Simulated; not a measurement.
# Calculated records

```cif
data_cf
_symmetry_space_group_name_H-M 'P 1'
_symmetry_Int_Tables_number 1
_cell_length_a 2.6060
_cell_length_b 2.6060
_cell_length_c 29.7000
_cell_angle_alpha 90.000
_cell_angle_beta 90.000
_cell_angle_gamma 120.000
_cell_volume 174.68
loop_
_atom_site_label
_atom_site_type_symbol
_atom_site_fract_x
_atom_site_fract_y
_atom_site_fract_z
_atom_site_occupancy
C1 C 0.33333 0.66667 0.50829 1
C2 C 0.66667 0.33333 0.49171 1
F3 F 0.33333 0.66667 0.55451 1
F4 F 0.66667 0.33333 0.44549 1
_calc_subject 'CF (chair-type functionalised monolayer): band gap by G0W0 on HSE06'
_calc_method 'G0W0 on HSE06, plane waves, PAW; PAW set soft_1 (and 1 further level or step)'
_calc_program 'unnamed code'
_calc_settings_of_one_run 'cutoff 420 eV, 9×9×1 k-mesh, PAW set soft 1, empty bands 212, screening cutoff 66 eV, screening contour deformation, QP bands (v2, c2)'
_calc_cost '2 runs, 94 s in all on 1 × NVIDIA H100 80GB HBM3 (shared by 6 runs) with 3 threads of AMD EPYC 7R13 (Zen 3), shared host (the runs of this entry)'
_calc_notes 'In doubt: masses and optical values from hybrid runs of this build are listed as unsure (in some of the runs), which bears on the screening that GW takes from such a start. Values taken over the cell’s volume include its vacuum. The structure was relaxed with PBE. Limits: coarse mesh for a sheet. Bands and cutoff are finite, so the gap is not at the basis limit. The miss can reach some tenths of an eV and take either sign; the mesh is an error of its own. The mesh in the plane is coarse for a sheet; gap and any exciton binding can still move on denser ones.'
_calc_hse06_gap '4.95 eV, direct'
_calc_g0w0_gap_on_the_mesh '7.39 eV, from k = Γ to k = Γ'
_calc_gw_settings '9×9×1 mesh, 212 empty bands, screening to 66 eV, PAW set soft_1 files'
_calc_known_limits 'not at the basis limit; coarse mesh for a sheet'
```

```cif
data_cf
_symmetry_space_group_name_H-M 'P 1'
_symmetry_Int_Tables_number 1
_cell_length_a 2.6060
_cell_length_b 2.6060
_cell_length_c 29.7000
_cell_angle_alpha 90.000
_cell_angle_beta 90.000
_cell_angle_gamma 120.000
_cell_volume 174.68
loop_
_atom_site_label
_atom_site_type_symbol
_atom_site_fract_x
_atom_site_fract_y
_atom_site_fract_z
_atom_site_occupancy
C1 C 0.33333 0.66667 0.50829 1
C2 C 0.66667 0.33333 0.49171 1
F3 F 0.33333 0.66667 0.55451 1
F4 F 0.66667 0.33333 0.44549 1
_calc_subject 'CF (chair-type functionalised monolayer): band gap by G0W0 on PBE'
_calc_method 'DFT, PBE, plane waves, PAW; PAW set soft_1 (and 1 further level or step)'
_calc_program 'unnamed code'
_calc_settings_of_one_run 'cutoff 420 eV, 9×9×1 k-mesh, smearing width 0.02 eV, PAW set soft 1'
_calc_cost '2 runs, 37 s in all on 1 × NVIDIA H100 80GB HBM3 (shared by 6 runs) with 3 threads of AMD EPYC 7R13 (Zen 3), shared host (the runs of this entry)'
_calc_notes 'The program’s warnings: xc potential rough in thin density. The structure was relaxed with PBE. The mesh in the plane is coarse for a sheet; gap and any exciton binding can still move on denser ones.'
_calc_pbe_gap '3.20 eV, direct'
_calc_g0w0_gap_on_the_mesh '6.81 eV, from k = Γ to k = Γ'
_calc_gw_settings '9×9×1 mesh, 457 empty bands, screening to 110 eV, PAW set soft_1 files'
_calc_known_limits 'not at the basis limit; coarse mesh for a sheet'
```

[Paths, hosts, dates, memory and timing lines, banners, echoed tables and standing remarks are left out of the program output.]

[Logs are printed without paths, hosts, clocks, repeated set-up lines and the standing remarks that a program may print on its own settings, such as how far it seeks lower states.]

[Runs of the session that timed out or met a known fault of the program may be left out.]

[Cells called generated may have been cut or substituted from an entry of the Crystallography Open Database or the Materials Project.]

[Hosts, paths, dates, database ids (printed as entryN), source tags and the programs' standing remarks are cut or masked in the printed files.]
